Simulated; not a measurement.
# La on Ag(111): change of the work function, part 2 of 3

How does La on the fcc site change the work function of Ag(111) as the layer fills?

Plane-wave DFT, PBE, built-in PAW.

So far, work function, upper face (eV): step 2 (the clean slab) 4.47.

## (3) Adsorbate added, k-mesh 4×4×1, coverage 0.111 ML

System of this step: La/Ag(111). The cell holds 37 atoms: 36 Ag and 1 La. Cell: a = 8.676 Å, b = 8.676 Å, c = 28.379 Å, α = 90.0°, β = 90.0°, γ = 60.0°. Vacuum lies along c.

The clean slab as it ended is repeated in the plane and the adsorbate is set on one face; the cell's size fixes the coverage, and the k-mesh shrinks with it to keep the sampling density about even. Adsorbate and upper layers relax, since the dipole depends on the height.

input.yaml reads:

```yaml
crystal:
  lattice:
    - [8.6762002052, 1.0e-10, 0.0]
    - [4.3381001025, 7.5138097861, 0.0]
    - [0.0, 0.0, 28.3794641665]
  atoms:
    - { symbol: Ag, position: [0.0, 0.0, 0.3171307234] }
    - { symbol: Ag, position: [0.1111111111, 0.1111111111, 0.40033746] }
    - { symbol: Ag, position: [0.2222222222, 0.2222222222, 0.4845067879] }
    - { symbol: Ag, position: [0.0, 0.0, 0.5694695701] }
    - { symbol: Ag, position: [0.0, 0.3333333333, 0.3171307234] }
    - { symbol: Ag, position: [0.1111111111, 0.4444444444, 0.40033746] }
    - { symbol: Ag, position: [0.2222222222, 0.5555555556, 0.4845067879] }
    - { symbol: Ag, position: [0.0, 0.3333333333, 0.5694695701] }
    - { symbol: Ag, position: [0.0, 0.6666666667, 0.3171307234] }
    - { symbol: Ag, position: [0.1111111111, 0.7777777778, 0.40033746] }
    - { symbol: Ag, position: [0.2222222222, 0.8888888889, 0.4845067879] }
    - { symbol: Ag, position: [0.0, 0.6666666667, 0.5694695701] }
    - { symbol: Ag, position: [0.3333333333, 0.0, 0.3171307234] }
    - { symbol: Ag, position: [0.4444444444, 0.1111111111, 0.40033746] }
    - { symbol: Ag, position: [0.5555555556, 0.2222222222, 0.4845067879] }
    - { symbol: Ag, position: [0.3333333333, 0.0, 0.5694695701] }
    - { symbol: Ag, position: [0.3333333333, 0.3333333333, 0.3171307234] }
    - { symbol: Ag, position: [0.4444444444, 0.4444444444, 0.40033746] }
    - { symbol: Ag, position: [0.5555555556, 0.5555555556, 0.4845067879] }
    - { symbol: Ag, position: [0.3333333333, 0.3333333333, 0.5694695701] }
    - { symbol: Ag, position: [0.3333333333, 0.6666666667, 0.3171307234] }
    - { symbol: Ag, position: [0.4444444444, 0.7777777778, 0.40033746] }
    - { symbol: Ag, position: [0.5555555556, 0.8888888889, 0.4845067879] }
    - { symbol: Ag, position: [0.3333333333, 0.6666666667, 0.5694695701] }
    - { symbol: Ag, position: [0.6666666667, 0.0, 0.3171307234] }
    - { symbol: Ag, position: [0.7777777778, 0.1111111111, 0.40033746] }
    - { symbol: Ag, position: [0.8888888889, 0.2222222222, 0.4845067879] }
    - { symbol: Ag, position: [0.6666666667, 0.0, 0.5694695701] }
    - { symbol: Ag, position: [0.6666666667, 0.3333333333, 0.3171307234] }
    - { symbol: Ag, position: [0.7777777778, 0.4444444444, 0.40033746] }
    - { symbol: Ag, position: [0.8888888889, 0.5555555556, 0.4845067879] }
    - { symbol: Ag, position: [0.6666666667, 0.3333333333, 0.5694695701] }
    - { symbol: Ag, position: [0.6666666667, 0.6666666667, 0.3171307234] }
    - { symbol: Ag, position: [0.7777777778, 0.7777777778, 0.40033746] }
    - { symbol: Ag, position: [0.8888888889, 0.8888888889, 0.4845067879] }
    - { symbol: Ag, position: [0.6666666667, 0.6666666667, 0.5694695701] }
    - { symbol: La, position: [0.1111111111, 0.1111111111, 0.6828692766] }
kpoints:
  mp_grid: { grid: [4, 4, 1] }
hamiltonian:
  xc: pbe
scf:
  occupations: { method: fermi_dirac, width: 0.1 }
  convergence: { dr2_threshold: 1.0e-08 }
efield:
  axis: 3
  dipole_correction: true
  ramp_position: 0.97
  ramp_width: 0.06
relax:
  f_tol: 0.02
  max_steps: 60
  constraints:
    - { sites: [0, 1, 4, 5, 8, 9, 12, 13, 16, 17, 20, 21, 24, 25, 28, 29, 32, 33] }
output:
  write_potential: true
  write_density: true
  volumetric_format: npy
```

Command:

```
dft run input.yaml --threads 4 --pin off --max-ram 16384MiB --backend cpu --events-out ev --progress --plain --runs-dir out
```

Numbers of over 12 decimals in the logs are rounded to 6 here.

The program printed:

```text
[...]
Crystal: 37 atoms, lattice volume = 1850.095 Å³
Basis set: ecut = 420 eV, 36209 PW (Γ), exchange–correlation on 120×120×384 points (8 copies of the dense FFT grid, shifted against one another)
Bands: 417, of which v1, the nominal top of the filled ones, is band 348 counted from 1 (347 counted from 0)
Symmetry: 6 space group operations
[...]
k-points: 4 of 16 (time reversal used)
[...]
SCF iter   1: F=—  HF=-279502.828848 eV  |F-HF|=—  |Δ(HF+E_count)|=         —  Δρ=3.61e-2  dr2=1.07e2  ethr=1.77e-3  p=0.929 e·Å  D=9.08e-2 V/Å  ΔV_dip=-2.58 eV  dr2_dipole=3.58e1  V_vac-E_F(+/−)=2.19/4.77 eV  ⟨swp⟩=6.0  Hψ=6312  notcnv=0  defer=97
[...]
SCF iter  15: F=-279502.020555 eV  HF=-279502.020555 eV  |F-HF|=1.98e-9  |Δ(HF+E_count)|=   1.32e-8  Δρ=2.48e-7  dr2=1.91e-9  ethr=1.44e-12  p=0.672 e·Å  D=6.57e-2 V/Å  ΔV_dip=-1.86 eV  dr2_dipole=1.84e-10  V_vac-E_F(+/−)=2.58/4.45 eV  ⟨swp⟩=8.0  Hψ=9177  notcnv=0
SCF 1 converged in 15 iterations: F = -279502.020555 eV  dr2 = 1.91e-9
[...]
relax step   1: F+E_penalty+E_count = -279502.02055548 eV  Δ(F+E_penalty+E_count) = +0.000e0 eV  max|allowed force component| = 1.792e0 eV/Å  Δτ_max = 0.0000 Å  (15 SCF iters, accepted)
[...]
SCF iter  14: F=-279502.403727 eV  HF=-279502.403727 eV  |F-HF|=9.31e-10  |Δ(HF+E_count)|=   2.50e-9  Δρ=1.23e-7  dr2=8.13e-10  ethr=1.44e-12  p=0.703 e·Å  D=6.88e-2 V/Å  ΔV_dip=-1.95 eV  dr2_dipole=3.30e-11  V_vac-E_F(+/−)=2.49/4.44 eV  ⟨swp⟩=6.0  Hψ=8587  notcnv=0
SCF 2 converged in 14 iterations: F = -279502.403727 eV  dr2 = 8.13e-10
relax step   2: F+E_penalty+E_count = -279502.40372734 eV  Δ(F+E_penalty+E_count) = -3.832e-1 eV  max|allowed force component| = 1.797e0 eV/Å  Δτ_max = 0.1948 Å  (14 SCF iters, accepted)
SCF iter   1: F=—  HF=-279502.785359 eV  |F-HF|=—  |Δ(HF+E_count)|=         —  Δρ=1.63e-3  dr2=8.73e-2  ethr=1.45e-4  p=0.703 e·Å  D=6.88e-2 V/Å  ΔV_dip=-1.95 eV  dr2_dipole=2.48e-3  V_vac-E_F(+/−)=2.50/4.45 eV  ⟨swp⟩=6.0  Hψ=4313  notcnv=0  defer=96
[...]
SCF iter  13: F=-279502.776070 eV  HF=-279502.776070 eV  |F-HF|=5.82e-10  |Δ(HF+E_count)|=   3.26e-9  Δρ=1.60e-7  dr2=1.71e-9  ethr=1.44e-12  p=0.730 e·Å  D=7.14e-2 V/Å  ΔV_dip=-2.03 eV  dr2_dipole=3.90e-11  V_vac-E_F(+/−)=2.41/4.44 eV  ⟨swp⟩=8.0  Hψ=9913  notcnv=0
SCF 3 converged in 13 iterations: F = -279502.776070 eV  dr2 = 1.71e-9
relax step   3: F+E_penalty+E_count = -279502.77607018 eV  Δ(F+E_penalty+E_count) = -3.723e-1 eV  max|allowed force component| = 1.539e0 eV/Å  Δτ_max = 0.1953 Å  (13 SCF iters, accepted)
[...]
relax step   4: F+E_penalty+E_count = -279503.04238754 eV  Δ(F+E_penalty+E_count) = -2.663e-1 eV  max|allowed force component| = 9.169e-1 eV/Å  Δτ_max = 0.1975 Å  (12 SCF iters, accepted)
[...]
relax step   5: F+E_penalty+E_count = -279503.18925494 eV  Δ(F+E_penalty+E_count) = -1.469e-1 eV  max|allowed force component| = 5.689e-1 eV/Å  Δτ_max = 0.2000 Å  (12 SCF iters, accepted)
[...]
relax step   6: F+E_penalty+E_count = -279503.23174752 eV  Δ(F+E_penalty+E_count) = -4.249e-2 eV  max|allowed force component| = 7.714e-2 eV/Å  Δτ_max = 0.1997 Å  (12 SCF iters, accepted)
[...]
relax step   7: F+E_penalty+E_count = -279503.23635421 eV  Δ(F+E_penalty+E_count) = -4.607e-3 eV  max|allowed force component| = 3.747e-2 eV/Å  Δτ_max = 0.0318 Å  (10 SCF iters, accepted)
SCF iter   1: F=—  HF=-279503.236745 eV  |F-HF|=—  |Δ(HF+E_count)|=         —  Δρ=5.78e-5  dr2=1.46e-4  ethr=1.56e-7  p=0.726 e·Å  D=7.10e-2 V/Å  ΔV_dip=-2.01 eV  dr2_dipole=2.25e-5  V_vac-E_F(+/−)=2.40/4.41 eV  ⟨swp⟩=5.0  Hψ=5051  notcnv=0  defer=111
[...]
SCF iter   7: F=-279503.236528 eV  HF=-279503.236528 eV  |F-HF|=5.70e-9  |Δ(HF+E_count)|=   5.41e-9  Δρ=3.12e-7  dr2=3.14e-9  ethr=1.44e-12  p=0.726 e·Å  D=7.10e-2 V/Å  ΔV_dip=-2.01 eV  dr2_dipole=2.93e-11  V_vac-E_F(+/−)=2.40/4.41 eV  ⟨swp⟩=6.0  Hψ=9978  notcnv=0
SCF 8 converged in 7 iterations: F = -279503.236528 eV  dr2 = 3.14e-9
[...]
relax step   8: F+E_penalty+E_count = -279503.23652791 eV  Δ(F+E_penalty+E_count) = -1.737e-4 eV  max|allowed force component| = 3.003e-3 eV/Å  Δτ_max = 0.0026 Å  (7 SCF iters, accepted)
NSCF: frozen V_eff on 4 k-points
[...]
WARN: The output density's exchange-correlation potential varies sharply where the density is thin. Do not read a vacuum level from v_tot or v_xc, or from such a field of the output density. On a cell that repeats whose density bears no net charge and no dipole along the vacuum's axis use v_es (v_loc + v_h of the components); under efield.dipole_correction with no amplitude use v_es + v_field, which holds any externa [...]
SCF converged after 7 iterations
Free energy (F): -279503.236528 eV
[...]
Internal energy: -279502.629979 eV  (E = F + TS)
E sigma→0 (E₀):  -279502.933253 eV
Entropy (-TS):   -0.606549 eV (-16.393 meV/atom)
Fermi energy:    3.852076 eV
Dipole field:    D = 0.070975 V/Å  (p = 0.725663 e·Å, saw-weighted, corrected)
Work function:   Φ+ = 2.4003 eV   Φ− = 4.4145 eV
[...]
--- Forces (eV/Å), atoms counted from 1 ---
  atom   1  Ag     0.00193905     0.00111951    -0.15422712
  atom   2  Ag     0.00000000    -0.00000000     0.06645033
  atom   3  Ag    -0.00047615    -0.00027490    -0.00010291
  atom   4  Ag    -0.00000906    -0.00000523     0.00074556
  atom   5  Ag     0.00000000    -0.00223902    -0.15422712
  atom   6  Ag     0.03702254     0.02531880     0.16265432
  atom   7  Ag    -0.00022656     0.00013081     0.00003042
  atom   8  Ag    -0.00000000     0.00001046     0.00074556
  atom   9  Ag    -0.00916648     0.00529227    -0.14611996
  atom  10  Ag    -0.00341546    -0.04472186     0.16265432
  atom  11  Ag    -0.00000000     0.00054981    -0.00010291
  atom  12  Ag    -0.00051372     0.00029660    -0.00008778
  atom  13  Ag    -0.00193905     0.00111951    -0.15422712
  atom  14  Ag     0.04043800     0.01940306     0.16265432
  atom  15  Ag     0.00000000    -0.00026161     0.00003042
  atom  16  Ag     0.00000906    -0.00000523     0.00074556
  atom  17  Ag     0.00224026     0.00129341    -0.13575237
  atom  18  Ag     0.00000000    -0.00000000     0.26803507
  atom  19  Ag     0.00022656     0.00013081     0.00003042
  atom  20  Ag     0.00018692     0.00010792     0.00006499
  atom  21  Ag     0.00000000    -0.00258682    -0.13575237
  atom  22  Ag     0.00341546    -0.04472186     0.16265432
  atom  23  Ag    -0.00002145     0.00001239     0.00065613
  atom  24  Ag     0.00000000    -0.00021584     0.00006499
  atom  25  Ag     0.00000000    -0.01058454    -0.14611996
  atom  26  Ag    -0.04043800     0.01940306     0.16265432
  atom  27  Ag     0.00047615    -0.00027490    -0.00010291
  atom  28  Ag     0.00000000    -0.00059320    -0.00008778
  atom  29  Ag    -0.00224026     0.00129341    -0.13575237
  atom  30  Ag    -0.03702254     0.02531880     0.16265432
  atom  31  Ag     0.00000000    -0.00002477     0.00065613
  atom  32  Ag    -0.00018692     0.00010792     0.00006499
  atom  33  Ag     0.00916648     0.00529227    -0.14611996
  atom  34  Ag     0.00000000     0.00000000    -0.00301037
  atom  35  Ag     0.00002145     0.00001239     0.00065613
  atom  36  Ag     0.00051372     0.00029660    -0.00008778
  atom  37  La    -0.00000000    -0.00000000    -0.00300321
  max |Σ_I F_I| component: 1.86e-5 eV/Å
--- Band table (eV) ---
  k-point 0: bands = [... 344 lower, 3.0466, 3.0466, 3.2184, 3.2416, 3.2416, 3.3389, 3.6750, 4.3560, ... 65 higher]
  k-point 1: bands = [... 344 lower, 2.8087, 2.8829, 3.1621, 3.9098, 3.9114, 3.9929, 4.2174, 4.3231, ... 65 higher]
  k-point 2: bands = [... 344 lower, 3.5479, 3.5602, 3.8257, 4.0129, 4.0392, 4.1138, 4.1232, 4.3470, ... 65 higher]
  k-point 3: bands = [... 344 lower, 3.6992, 3.7656, 3.8073, 3.9138, 3.9776, 4.0560, 4.1634, 4.3328, ... 65 higher]
--- Relaxed structure (8 steps of the walk, 8 accepted, 0 SCFs on fresh bases) ---
  F+E_penalty+E_count = -279503.23652791 eV   max|allowed force component| = 3.003e-3 eV/Å
  atoms:
    - { symbol: Ag, position: [1.1111113280699717e-11, 1.1111113280699722e-11, 0.317131] }
    - { symbol: Ag, position: [0.111111, 0.111111, 0.400337] }
    - { symbol: Ag, position: [0.222775, 0.222775, 0.483815] }
    - { symbol: Ag, position: [-0.00454268, -0.00454268, 0.566613] }
    - { symbol: Ag, position: [1.1111084274872951e-11, 0.333333, 0.317131] }
    - { symbol: Ag, position: [0.111111, 0.444444, 0.400337] }
    - { symbol: Ag, position: [0.223249, 0.555042, 0.486485] }
    - { symbol: Ag, position: [-0.00454268, 0.342419, 0.566613] }
    - { symbol: Ag, position: [-2.2222224060897133e-11, 0.666667, 0.317131] }
    - { symbol: Ag, position: [0.111111, 0.777778, 0.400337] }
    - { symbol: Ag, position: [0.222775, 0.887784, 0.483815] }
    - { symbol: Ag, position: [0.000149932, 0.666592, 0.571794] }
    - { symbol: Ag, position: [0.333333, 1.1111113280699722e-11, 0.317131] }
    - { symbol: Ag, position: [0.444444, 0.111111, 0.400337] }
    - { symbol: Ag, position: [0.555042, 0.223249, 0.486485] }
    - { symbol: Ag, position: [0.342419, -0.00454268, 0.566613] }
    - { symbol: Ag, position: [0.333333, 0.333333, 0.317131] }
    - { symbol: Ag, position: [0.444444, 0.444444, 0.400337] }
    - { symbol: Ag, position: [0.555042, 0.555042, 0.486485] }
    - { symbol: Ag, position: [0.331709, 0.331709, 0.573603] }
    - { symbol: Ag, position: [0.333333, 0.666667, 0.317131] }
    - { symbol: Ag, position: [0.444444, 0.777778, 0.400337] }
    - { symbol: Ag, position: [0.558225, 0.887554, 0.483774] }
    - { symbol: Ag, position: [0.331709, 0.669916, 0.573603] }
    - { symbol: Ag, position: [0.666667, -2.2222204306928902e-11, 0.317131] }
    - { symbol: Ag, position: [0.777778, 0.111111, 0.400337] }
    - { symbol: Ag, position: [0.887784, 0.222775, 0.483815] }
    - { symbol: Ag, position: [0.666592, 0.000149932, 0.571794] }
    - { symbol: Ag, position: [0.666667, 0.333333, 0.317131] }
    - { symbol: Ag, position: [0.777778, 0.444444, 0.400337] }
    - { symbol: Ag, position: [0.887554, 0.558225, 0.483774] }
    - { symbol: Ag, position: [0.669916, 0.331709, 0.573603] }
    - { symbol: Ag, position: [0.666667, 0.666667, 0.317131] }
    - { symbol: Ag, position: [0.777778, 0.777778, 0.400337] }
    - { symbol: Ag, position: [0.887554, 0.887554, 0.483774] }
    - { symbol: Ag, position: [0.666592, 0.666592, 0.571794] }
    - { symbol: La, position: [0.111111, 0.111111, 0.649050] }
```

The job ended after 30 min (4 threads of Arm Neoverse V1, shared host; peak memory 10 GiB; 89 min of CPU time).

Relaxation path:

```
step  energy less that of the first step (eV)  largest force component (eV/Å)
   1                                   0.0000                          1.7917
   2                                  -0.3832                          1.7968
   3                                  -0.7555                          1.5386
   4                                  -1.0218                          0.9169
   5                                  -1.1687                          0.5689
   6                                  -1.2112                          0.0771
   7                                  -1.2158                          0.0375
   8                                  -1.2160                          0.0030
```

The run keeps the 6 symmetry operations that it works with, so distortions that break them were not tested.

The atoms that moved most (Å):

```
atom      dx      dy      dz  length
La37   0.000   0.000  -0.960   0.960
Ag20  -0.021  -0.012   0.117   0.120
Ag24   0.000   0.024   0.117   0.120
Ag32   0.021  -0.012   0.117   0.120
 Ag8   0.000   0.068  -0.081   0.106
 Ag4  -0.059  -0.034  -0.081   0.106
Ag16   0.059  -0.034  -0.081   0.106
Ag28   0.000   0.001   0.066   0.066
```

The relaxed structure:

```xyz
37
Lattice="8.6762 0.0000 0.0000 4.3381 7.5138 0.0000 0.0000 0.0000 28.3795" Properties=species:S:1:pos:R:3
Ag    0.0000    0.0000    9.0000
Ag    1.4460    0.8349   11.3614
Ag    2.8993    1.6739   13.7304
Ag   -0.0591   -0.0341   16.0802
Ag    1.4460    2.5046    9.0000
Ag    2.8921    3.3395   11.3614
Ag    4.3448    4.1705   13.8062
Ag    1.4460    2.5729   16.0802
Ag    2.8921    5.0092    9.0000
Ag    4.3381    5.8441   11.3614
Ag    5.7841    6.6706   13.7304
Ag    2.8930    5.0086   16.2272
Ag    2.8921    0.0000    9.0000
Ag    4.3381    0.8349   11.3614
Ag    5.7841    1.6774   13.8062
Ag    2.9512   -0.0341   16.0802
Ag    4.3381    2.5046    9.0000
Ag    5.7841    3.3395   11.3614
Ag    7.2235    4.1705   13.8062
Ag    4.3170    2.4924   16.2786
Ag    5.7841    5.0092    9.0000
Ag    7.2302    5.8441   11.3614
Ag    8.6936    6.6689   13.7293
Ag    5.7841    5.0336   16.2786
Ag    5.7841    0.0000    9.0000
Ag    7.2302    0.8349   11.3614
Ag    8.6690    1.6739   13.7304
Ag    5.7841    0.0011   16.2272
Ag    7.2302    2.5046    9.0000
Ag    8.6762    3.3395   11.3614
Ag   10.1222    4.1944   13.7293
Ag    7.2513    2.4924   16.2786
Ag    8.6762    5.0092    9.0000
Ag   10.1222    5.8441   11.3614
Ag   11.5509    6.6689   13.7293
Ag    8.6752    5.0086   16.2272
La    1.4460    0.8349   18.4197
```

Numbers from this step:

| Item | Value |
| --- | --- |
| energy at zero smearing | -279502.9333 eV |
| work function, upper face | 2.400 eV |
| work function, lower face | 4.414 eV |
| dipole along the normal | 0.7257 e·Å |
| step between the vacuum levels | -2.014 eV |

Running mean over 2.361 Å of the planar mean; the ramp of the sawtooth is left out. Table of electron's electrostatic potential energy less the Fermi level by z:

```
z (Å)  electron's electrostatic potential energy less the Fermi level (eV)
  3.5                                                                 4.41
  4.0                                                                 4.41
  4.5                                                                 4.41
  5.0                                                                 4.41
  5.5                                                                 4.39
  6.0                                                                 4.34
  6.5                                                                 4.16
  7.0                                                                 3.45
  7.5                                                                 1.17
  8.0                                                                -2.27
  8.5                                                                -4.94
  9.0                                                                -5.86
  9.5                                                                -6.01
 10.0                                                                -6.04
 10.5                                                                -6.06
 11.0                                                                -6.08
 11.5                                                                -6.04
 12.0                                                                -5.91
 12.5                                                                -5.80
 13.0                                                                -5.83
 13.5                                                                -5.94
 14.0                                                                -5.92
 14.5                                                                -5.65
 15.0                                                                -5.49
 15.5                                                                -5.63
 16.0                                                                -5.89
 16.5                                                                -5.74
 17.0                                                                -4.42
 17.5                                                                -1.92
 18.0                                                                0.140
 18.5                                                                0.818
 19.0                                                                0.973
 19.5                                                                 1.32
 20.0                                                                 1.79
 20.5                                                                 2.15
 21.0                                                                 2.30
 21.5                                                                 2.36
 22.0                                                                 2.38
 22.5                                                                 2.39
 23.0                                                                 2.40
 23.5                                                                 2.40
 24.0                                                                 2.40
 24.5                                                                 2.40
 25.0                                                                 2.40
```

The relaxation took 8 steps and lowered the energy by 1.2 eV; the largest force on the free atoms ends at 0.0030 eV/Å.

The covered face has 2.40 eV, -2.07 eV against the clean one; the bare back face has moved by -0.03 eV, a measure of how thin the slab is.

(Part 2 of 3 ends here.)

[Logs are printed without paths, hosts, clocks, repeated set-up lines and the standing remarks that a program may print on its own settings, such as how far it seeks lower states.]

[Hosts, paths, dates, database ids (printed as entryN), source tags and the programs' standing remarks are cut or masked in the printed files.]

[Maps of the electrostatic potential energy from the program leave out the sawtooth potential of an applied field or a dipole correction, so their vacuum need not be flat; planar profiles and work functions include it.]
